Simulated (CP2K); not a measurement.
## Near-edge X-ray absorption of benzoic acid by TDDFT

Aim: the absorption lines of gas-phase benzoic acid (O K edge), atom by atom, and how they depend on functional, basis and the core-level correction.

Main program and level: CP2K 2026.2; linear-response TDDFT with core-valence separation, all-electron GAPW.

## Step 1: The starting structure

Bond lengths: O1–C2 1.345 Å, C2–O3 1.217 Å, C2–C4 1.483 Å, C4–C5 1.401 Å, C5–C6 1.397 Å, C6–C7 1.395 Å, C7–C8 1.395 Å, C4–C9 1.401 Å, C8–C9 1.396 Å, O1–H10 0.980 Å, C5–H11 1.087 Å, C6–H12 1.087 Å, C7–H13 1.087 Å, C8–H14 1.087 Å. Angles: O1–C2–O3 121.2°, O1–C2–C4 112.9°, O3–C2–C4 125.9°, C2–O1–H10 103.7°, C2–C4–C5 122.1°, C2–C4–C9 118.3°, C5–C4–C9 119.6°, C4–C5–C6 120.0°, C4–C5–H11 120.7°, C6–C5–H11 119.2°, C5–C6–C7 120.1°, C5–C6–H12 119.9°, C7–C6–H12 120.0°, C6–C7–C8 120.1°.

## Step 2: Relaxing the start structure

The start structure is a rough guess, built from the bonding pattern.

run.inp

```
&GLOBAL
  PROJECT mol
  RUN_TYPE GEO_OPT
  PRINT_LEVEL LOW
  PREFERRED_DIAG_LIBRARY SCALAPACK
&END GLOBAL
&MOTION
  &GEO_OPT
    OPTIMIZER BFGS
    MAX_ITER 60
    MAX_FORCE 6.0E-4
    MAX_DR 6.0E-3
    RMS_DR 3.0E-3
  &END GEO_OPT
&END MOTION
&FORCE_EVAL
  &DFT
    BASIS_SET_FILE_NAME BASIS_MOLOPT_UZH
    POTENTIAL_FILE_NAME POTENTIAL_UZH
    CHARGE 0
    &MGRID
      CUTOFF 320
      REL_CUTOFF 40
    &END MGRID
    &SCF
      EPS_SCF 1.0E-6
      MAX_SCF 60
    &END SCF
    &XC
      &XC_FUNCTIONAL PBE
      &END XC_FUNCTIONAL
    &END XC
  &END DFT
  &SUBSYS
    &CELL
      ABC 14 14 14
      PERIODIC XYZ
    &END CELL
    &TOPOLOGY
      &CENTER_COORDINATES
      &END CENTER_COORDINATES
    &END TOPOLOGY
    &COORD
      O     2.741700   -0.883700    0.007600
      C     2.080300    0.287300   -0.016800
      O     2.677400    1.347700   -0.044700
      C     0.607200    0.118700   -0.005700
      C     0.003400   -1.144600    0.026900
      C    -1.389000   -1.253800    0.036200
      C    -2.180400   -0.105200    0.013000
      C    -1.584000    1.155100   -0.019500
      C    -0.192500    1.268500   -0.028900
      H     3.685000   -0.618200   -0.003200
      H     0.607200   -2.048500    0.045300
      H    -1.856200   -2.235300    0.061600
      H    -3.264300   -0.192600    0.020300
      H    -2.201800    2.049600   -0.037600
      H     0.265900    2.255200   -0.054400
    &END COORD
    &KIND O
      BASIS_SET TZV2P-MOLOPT-PBE-GTH-q6
      POTENTIAL GTH-PBE-q6
    &END KIND
    &KIND C
      BASIS_SET TZV2P-MOLOPT-PBE-GTH-q4
      POTENTIAL GTH-PBE-q4
    &END KIND
    &KIND H
      BASIS_SET TZV2P-MOLOPT-PBE-GTH-q1
      POTENTIAL GTH-PBE-q1
    &END KIND
  &END SUBSYS
&END FORCE_EVAL
```

Started as:

```bash
$ OMP_NUM_THREADS=2 cp2k.psmp -i run.inp -o run.out
```

Numbers of over 12 decimals in the logs are rounded to 6 here.

Output:

```text
 [... set-up and first SCF ...]
    19 DIIS/Diag.  0.14E-05    2.0     0.00000099       -75.4435367418 -7.82E-13
  *** SCF run converged in    19 steps ***
  Electronic density on regular grids:        -45.9999999974        0.0000000026
  Core density on regular grids:               45.9999999970       -0.0000000030
  Total charge density on r-space grids:       -0.0000000004
  Total charge density g-space grids:          -0.0000000004
  Overlap energy of the core charge distribution:               3.42113e-06
[...]
Total charge density on r-space grids:        0.0000000408
  Total charge density g-space grids:           0.0000000408
  Overlap energy of the core charge distribution:               3.21133e-06
  Self energy of the core charge distribution:               -184.843171
  Core Hamiltonian energy:                                     55.781009
  Hartree energy:                                              74.905085
  Exchange-correlation energy:                                -21.287879
  Total energy:                                               -75.444953
 ENERGY| Total FORCE_EVAL ( QS ) energy [hartree]            -75.444953
```

Wall time 6 min (2 threads of Arm Neoverse V1, shared host); peak memory 1.6 GiB; 10 min of CPU time.

The optimisation converged. Bond lengths (Å): O1–C2 1.377, C2–O3 1.224, C2–C4 1.485, C4–C5 1.405, C4–C9 1.404, C5–C6 1.395, C6–C7 1.399, C7–C8 1.399, C8–C9 1.394, O–H 0.979, C–H 1.088 to 1.090.

## Step 3: O K edge, PBEh(45%), aug-cc-pVDZ

One atom of each bonding pattern is excited: O1 (bonded to C and H) and O3 (bonded to C).

run.inp

```
&GLOBAL
  PROJECT mol
  RUN_TYPE ENERGY
  PRINT_LEVEL LOW
  PREFERRED_DIAG_LIBRARY SCALAPACK
&END GLOBAL
&FORCE_EVAL
  &DFT
    BASIS_SET_FILE_NAME EMSL_BASIS_SETS
    POTENTIAL_FILE_NAME POTENTIAL
    AUTO_BASIS RI_XAS MEDIUM
    CHARGE 0
    &MGRID
      CUTOFF 300
      REL_CUTOFF 50
      NGRIDS 5
    &END MGRID
    &QS
      METHOD GAPW
    &END QS
    &POISSON
      PERIODIC NONE
      PSOLVER WAVELET
    &END POISSON
    &SCF
      SCF_GUESS ATOMIC
      EPS_SCF 1.0E-07
      MAX_SCF 60
    &END SCF
    &XC
      &XC_FUNCTIONAL
        &HYB_GGA_XC_PBEH
          _BETA 0.45
        &END HYB_GGA_XC_PBEH
      &END XC_FUNCTIONAL
      &HF
        FRACTION 0.45
        &MEMORY
          MAX_MEMORY 6000
        &END MEMORY
      &END HF
    &END XC
    &XAS_TDP
      &DONOR_STATES
        DEFINE_EXCITED BY_INDEX
        ATOM_LIST 1 3
        STATE_TYPES 1s 1s
        N_SEARCH 9
        LOCALIZE
      &END DONOR_STATES
      TAMM_DANCOFF T
      N_EXCITED 30
      GRID O 150 200
      &KERNEL
        RI_REGION 3
        &XC_FUNCTIONAL
          &HYB_GGA_XC_PBEH
            _BETA 0.45
          &END HYB_GGA_XC_PBEH
        &END XC_FUNCTIONAL
        &EXACT_EXCHANGE
          FRACTION 0.45
        &END EXACT_EXCHANGE
      &END KERNEL
    &END XAS_TDP
    &LOCALIZE
    &END LOCALIZE
  &END DFT
  &SUBSYS
    &CELL
      ABC 15 15 15
      PERIODIC NONE
    &END CELL
    &TOPOLOGY
      &CENTER_COORDINATES
      &END CENTER_COORDINATES
    &END TOPOLOGY
    &COORD
      O     2.754931   -0.884272    0.010375
      C     2.073641    0.311412   -0.029649
      O     2.662117    1.384088   -0.076896
      C     0.599395    0.131764   -0.007162
      C     0.009992   -1.142663    0.029529
      C    -1.379431   -1.265290    0.041569
      C    -2.184947   -0.121768    0.020452
      C    -1.599749    1.149057   -0.012654
      C    -0.211625    1.277396   -0.026379
      H     3.700313   -0.629905   -0.013634
      H     0.642890   -2.027336    0.046095
      H    -1.835527   -2.254718    0.069632
      H    -3.270472   -0.221842    0.029269
      H    -2.228660    2.038837   -0.026477
      H     0.267132    2.255241   -0.054069
    &END COORD
    &KIND O
      BASIS_SET aug-cc-pVDZ
      POTENTIAL ALL
    &END KIND
    &KIND C
      BASIS_SET aug-cc-pVDZ
      POTENTIAL ALL
    &END KIND
    &KIND H
      BASIS_SET aug-cc-pVDZ
      POTENTIAL ALL
    &END KIND
  &END SUBSYS
&END FORCE_EVAL
```

Output:

```text
[banner, memory and clock lines left out]
 [... set-up lines ...]
 [... banner ...]
 TOTAL NUMBERS AND MAXIMUM NUMBERS
  Total number of            - Atomic kinds:                                   3
                             - Atoms:                                         15
                             - Shell sets:                                   102
                             - Shells:                                       111
                             - Primitive Cartesian functions:                195
                             - Cartesian basis functions:                    279
                             - Spherical basis functions:                    261
  Maximum angular momentum of the orbital basis functions:                     2
 SCF PARAMETERS         Density guess:                                    ATOMIC
                        max_scf:                                              60
                        max_scf_history:                                       0
                        max_diis:                                              4
                        eps_scf:                                        1.00E-07
                        eps_scf_history:                                0.00E+00
                        eps_diis:                                       1.00E-01
                        eps_eigval:                                     1.00E-05
                        level_shift [a.u.]:                             0.000000
                        Mixing method:                           DIRECT_P_MIXING
                        No outer SCF
 Extrapolation method: initial_guess
 Number of electrons:                                                         64
 Number of occupied orbitals:                                                 32
 Number of molecular orbitals:                                                32
 Number of orbital functions:                                                261
 Number of independent orbital functions:                                    261
 SCF WAVEFUNCTION OPTIMIZATION
  Step     Update method      Time    Convergence         Total energy    Change
     1 P_Mix/Diag. 0.40E+00   42.5     5.60716874      -423.0834125431 -4.23E+02
     2 P_Mix/Diag. 0.40E+00    7.1     3.25102185      -421.7036687827  1.38E+00
     3 P_Mix/Diag. 0.40E+00    7.0     1.90508513      -421.0739942532  6.30E-01
     4 P_Mix/Diag. 0.40E+00    6.9     1.12624783      -420.7716905908  3.02E-01
     5 P_Mix/Diag. 0.40E+00    6.9     0.66809561      -420.6183688571  1.53E-01
     6 P_Mix/Diag. 0.40E+00    6.9     0.39619289      -420.5367932906  8.16E-02
     7 P_Mix/Diag. 0.40E+00    6.8     0.23445927      -420.4917274621  4.51E-02
     8 P_Mix/Diag. 0.40E+00    6.9     0.13831158      -420.4661398077  2.56E-02
     9 P_Mix/Diag. 0.40E+00    6.9     0.08128752      -420.4513339728  1.48E-02
    10 DIIS/Diag.  0.96E-03    6.8     0.05350662      -420.4426579666  8.68E-03
    11 DIIS/Diag.  0.11E-03    6.9     0.00039200      -420.4299700206  1.27E-02
    12 DIIS/Diag.  0.22E-04    6.8     0.00018347      -420.4299700419 -2.13E-08
    13 DIIS/Diag.  0.10E-04    6.8     0.00009913      -420.4299700429 -1.01E-09
    14 DIIS/Diag.  0.40E-05    6.9     0.00001800      -420.4299700432 -2.81E-10
    15 DIIS/Diag.  0.21E-05    6.9     0.00000574      -420.4299700432 -1.82E-11
    16 DIIS/Diag.  0.13E-05    7.0     0.00000116      -420.4299700432 -1.93E-12
    17 DIIS/Diag.  0.40E-06    7.0     0.00000035      -420.4299700432 -1.31E-12
    18 DIIS/Diag.  0.12E-06    6.9     0.00000017      -420.4299700432  5.12E-13
    19 DIIS/Diag.  0.58E-07    7.0     0.00000006      -420.4299700432 -3.41E-13
  *** SCF run converged in    19 steps ***
  Electronic density on regular grids:        -47.2689898286       16.7310101714
  Core density on regular grids:               64.0000000000       -0.0000000000
  Hard and soft densities (Lebedev):         -383.2872744011     -366.5562634153
  Total Rho_soft + Rho1_hard - Rho1_soft      -64.0000008144
  Total charge density (r-space):              -0.0000008144
  Total Rho_soft + Rho0_soft (g-space):        -0.0000009189
  Overlap energy of the core charge distribution:               1.28094e-05
  Self energy of the core charge distribution:               -358.072311
  Core Hamiltonian energy:                                    -61.599348
  Hartree energy:                                             128.998793
  Exchange-correlation energy:                                -13.050311
  Hartree-Fock Exchange energy:                               -24.673069
  GAPW| Exc from hard and soft atomic rho1:                   -19.180230
  GAPW| local Eh = 1 center integrals:                        -72.853508
  Total energy:                                              -420.429970
  !===========================================================================!
  !                              XAS TDP                                      !
  !    Starting TDDFPT driven X-rays absorption spectroscopy calculations     !
  !===========================================================================!
  # Create and initialize the XAS_TDP environment
 LOCALIZE| The spread relative to a set of orbitals is computed
 LOCALIZE| Orbitals to be localized: Those with index between          1 and        9
 LOCALIZE| Spread defined by the Berry phase operator
 LOCALIZE| Optimal unitary transformation generated by Jacobi algorithm
  XAS_TDP| Reference calculation: Restricted Closed-Shell Kohn-Sham
  XAS_TDP| Tamm-Dancoff Approximation (TDA): On
  XAS_TDP| Transition Dipole Representation: VELOCITY
  XAS_TDP| EPS_PGF_XAS: 1.0E-05 (= EPS_PGF_ORB)
  XAS_TDP| EPS_FILTER: 1.0E-10
  XAS_TDP| Radial Grid(s) Info: Kind,  na,  nr
                                   O, 150, 200
  XAS_TDP| RI Region's Radius:  3.00 Ang
  XAS_TDP| XC Kernel Functional(s) used for the kernel:
 [... set-up lines ...]
  XAS_TDP| Exact Exchange Kernel: Yes
  EXACT_EXCHANGE| Scale: 0.450
  EXACT_EXCHANGE| Potential : Coulomb
  EXACT_EXCHANGE| EPS_SCREENING: 1.0E-08
  XAS_TDP| Overlap matrix occupation:  1.00
  # Localizing core orbitals for better identification
    Spread Functional     sum_in -w_i ln(|z_in|^2)    sum_in w_i(1-|z_in|^2)
                          sum_in w_i(1-|z_in|^2)/n
    Initial Spread (Berry) :                 1.4659194438        1.4629156882
                                             0.1625461876
    Localization by iterative Jacobi rotation
    Localization  for spin   1 converged in      3 iterations
    Spread Functional     sum_in -w_i ln(|z_in|^2)    sum_in w_i(1-|z_in|^2)
                          sum_in w_i(1-|z_in|^2)/n
    Total Spread (Berry) :                   0.7960960417        0.7954939534
                                             0.0883882170
  # Diagonalize localized MOs wrt the KS matrix in the subspace of each excited
    atom for better donor state identification.
  # Assign the relevant subset of the    9  lowest energy MOs to excited atoms
                    Associated    Associated        Distance to   MO spread (Ang^2)
  Spin  MO index    atom index     atom kind    MO center (Ang)   -w_i ln(|z_ij|^2)
     1         1             1             O          1.133E-04           1.498E-02
     1         2             3             O          1.307E-04           1.498E-02
  # Integrating the xc kernel on the atomic grids ...
      Excited atom, natoms in RI_REGION:
                 1                    7
                 3                    7
  # Computing the RI 3-center Coulomb integrals ...
  # Computing the RI 3-center Exchange integrals for batch    1(/   1) of 2 atoms of kind: O
  # Start of calculations for donor state of type 1s for atom   1 of kind O
    The following localized MO(s) have been associated with the donor state(s)
    based on the overlap with the components of a minimal STO basis:
                                             Spin   MO index     overlap(sum)
                                                1          1          0.99581
    The next best overlap for spin 1 is 0.00000 for MO with index    1
    Mulliken population analysis retricted to the associated MO(s) yields:
                                                  Spin  MO index     charge
                                                     1         1      0.996
    Calculations done:
    First singlet XAS excitation energy (eV):                530.189487
  # Start of calculations for donor state of type 1s for atom   3 of kind O
    The following localized MO(s) have been associated with the donor state(s)
    based on the overlap with the components of a minimal STO basis:
                                             Spin   MO index     overlap(sum)
                                                1          2          0.99543
    The next best overlap for spin 1 is 0.00000 for MO with index    1
    Mulliken population analysis retricted to the associated MO(s) yields:
                                                  Spin  MO index     charge
                                                     1         2      0.996
    Calculations done:
    First singlet XAS excitation energy (eV):                527.073448
  !===========================================================================!
  !     End of TDDFPT driven X-rays absorption spectroscopy calculations      !
  !===========================================================================!
 ENERGY| Total FORCE_EVAL ( QS ) energy [hartree]           -420.429970
```

The job ended after 3 min (2 threads; peak memory 3.8 GiB).

261 basis functions. The leading line of an atom is its first one with 35 % of the strongest within 2.5 eV of its lowest line over the strength cut. The first lines with a strength over 0.0015, states within 0.01 eV together:

```tsv
atom	energy (eV)	states	strength, one atom
O1 (bonded to C and H)	530.19	1	0.0119
	531.42	1	0.0199
	533.21	1	0.0079
	533.68	1	0.0057
	533.88	1	0.0023
	534.00	1	0.0053
	534.64	1	0.0032
O3 (bonded to C)	527.07	1	0.0349
	531.13	1	0.0020
	531.96	1	0.0040
	531.97	1	0.0024
	534.33	1	0.0053
	535.40	1	0.0046
	535.84	1	0.0016
```

On this uncorrected scale the thresholds (GW2X ionisation energy less its shift, from the run below) lie at O1 534.5 and O3 532.9 eV; lines above them are discretised continuum.

Broadened with Gaussians of full width 0.5 eV, alike atoms added (oscillator strength per eV; rows of zeros left out):

```tsv
E (eV)	sum	O1	O3
526.50	0.002	0.000	0.002
526.75	0.021	0.000	0.021
527.00	0.061	0.000	0.061
527.25	0.046	0.000	0.046
527.50	0.009	0.000	0.009
529.75	0.003	0.003	0.000
530.00	0.015	0.015	0.000
530.25	0.021	0.021	0.000
530.50	0.008	0.008	0.000
530.75	0.002	0.001	0.001
531.00	0.009	0.006	0.003
531.25	0.031	0.027	0.004
531.50	0.037	0.034	0.002
531.75	0.018	0.011	0.007
532.00	0.013	0.001	0.012
532.25	0.006	0.000	0.006
532.50	0.004	0.001	0.003
532.75	0.006	0.003	0.003
533.00	0.013	0.010	0.002
533.25	0.018	0.016	0.002
533.50	0.018	0.015	0.003
533.75	0.025	0.020	0.006
534.00	0.026	0.018	0.007
534.25	0.023	0.012	0.011
534.50	0.029	0.020	0.009
534.75	0.044	0.039	0.005
535.00	0.037	0.030	0.007
535.25	0.027	0.014	0.012
535.50	0.024	0.011	0.013
535.75	0.025	0.014	0.011
536.00	0.033	0.021	0.012
536.25	0.024	0.014	0.010
```

## Step 4: GW2X correction, O K edge

Changed: GW2X switched on. The orbitals of the earlier run with this functional and basis are copied in, so most of the SCF is skipped.

Changes to run.inp since step 3:

```diff
@@ -25,3 +25,3 @@
     &SCF
-      SCF_GUESS ATOMIC
+      SCF_GUESS RESTART
       EPS_SCF 1.0E-07
@@ -64,2 +64,4 @@
       &END KERNEL
+      &GW2X
+      &END GW2X
     &END XAS_TDP
```

Output:

```text
 [... SCF ...]
 Total energy:                                              -420.429970
 [...]
  # Start of calculations for donor state of type 1s for atom   1 of kind O
    The following localized MO(s) have been associated with the donor state(s)
    based on the overlap with the components of a minimal STO basis:
                                             Spin   MO index     overlap(sum)
                                                1          1          0.99581
    The next best overlap for spin 1 is 0.00000 for MO with index    1
    Mulliken population analysis retricted to the associated MO(s) yields:
                                                  Spin  MO index     charge
                                                     1         1      0.996
    - GW2X correction for donor MO with spin  1 and MO index    1:
                             iteration                convergence (eV)
                                     1                       16.894477
                                     2                        4.311053
                                     3                        0.099775
                                     4                        0.000045
      Final GW2X shift for this donor MO (eV):   5.208312
    Calculations done:
    First singlet XAS excitation energy (eV):                535.397800
    Ionization potentials for XPS (GW2X):                    539.705518
  # Start of calculations for donor state of type 1s for atom   3 of kind O
    The following localized MO(s) have been associated with the donor state(s)
    based on the overlap with the components of a minimal STO basis:
                                             Spin   MO index     overlap(sum)
                                                1          2          0.99543
    The next best overlap for spin 1 is 0.00000 for MO with index    1
    Mulliken population analysis retricted to the associated MO(s) yields:
                                                  Spin  MO index     charge
                                                     1         2      0.996
    - GW2X correction for donor MO with spin  1 and MO index    2:
                             iteration                convergence (eV)
                                     1                       16.200314
                                     2                        5.409642
                                     3                        0.187450
                                     4                        0.000176
      Final GW2X shift for this donor MO (eV):   4.723316
    Calculations done:
    First singlet XAS excitation energy (eV):                531.796763
    Ionization potentials for XPS (GW2X):                    537.671461
  !===========================================================================!
  !     End of TDDFPT driven X-rays absorption spectroscopy calculations      !
  !===========================================================================!
 ENERGY| Total FORCE_EVAL ( QS ) energy [hartree]           -418.355402
```

Wall time 60 s (2 threads); peak memory 4.1 GiB; 1.9 min of CPU time.

The closing ENERGY line (-418.355 Ha) differs from the SCF total energy (-420.430 Ha); it is printed after the GW2X step and isn't used here.

Against PBEh(45%) in aug-cc-pVDZ, the leading lines move by +5.21 eV (O1, to 535.40) and +4.73 eV (O3, to 531.80).

```tsv
atom	GW2X shift (eV)	core ionisation energy (eV)	leading line (eV)	term value (eV)
O1	5.21	539.71	535.40	4.31
O3	4.72	537.67	531.80	5.87
```

[end of part 1 of 2]

[Banner, clock and machine lines of the logs are left out without a mark of their own.]

[Logs are printed without paths, hosts, clocks, repeated set-up lines and the standing remarks that a program may print on its own settings, such as how far it seeks lower states.]

[Hosts, paths, dates, database ids (printed as entryN), source tags and the programs' standing remarks are cut or masked in the printed files.]
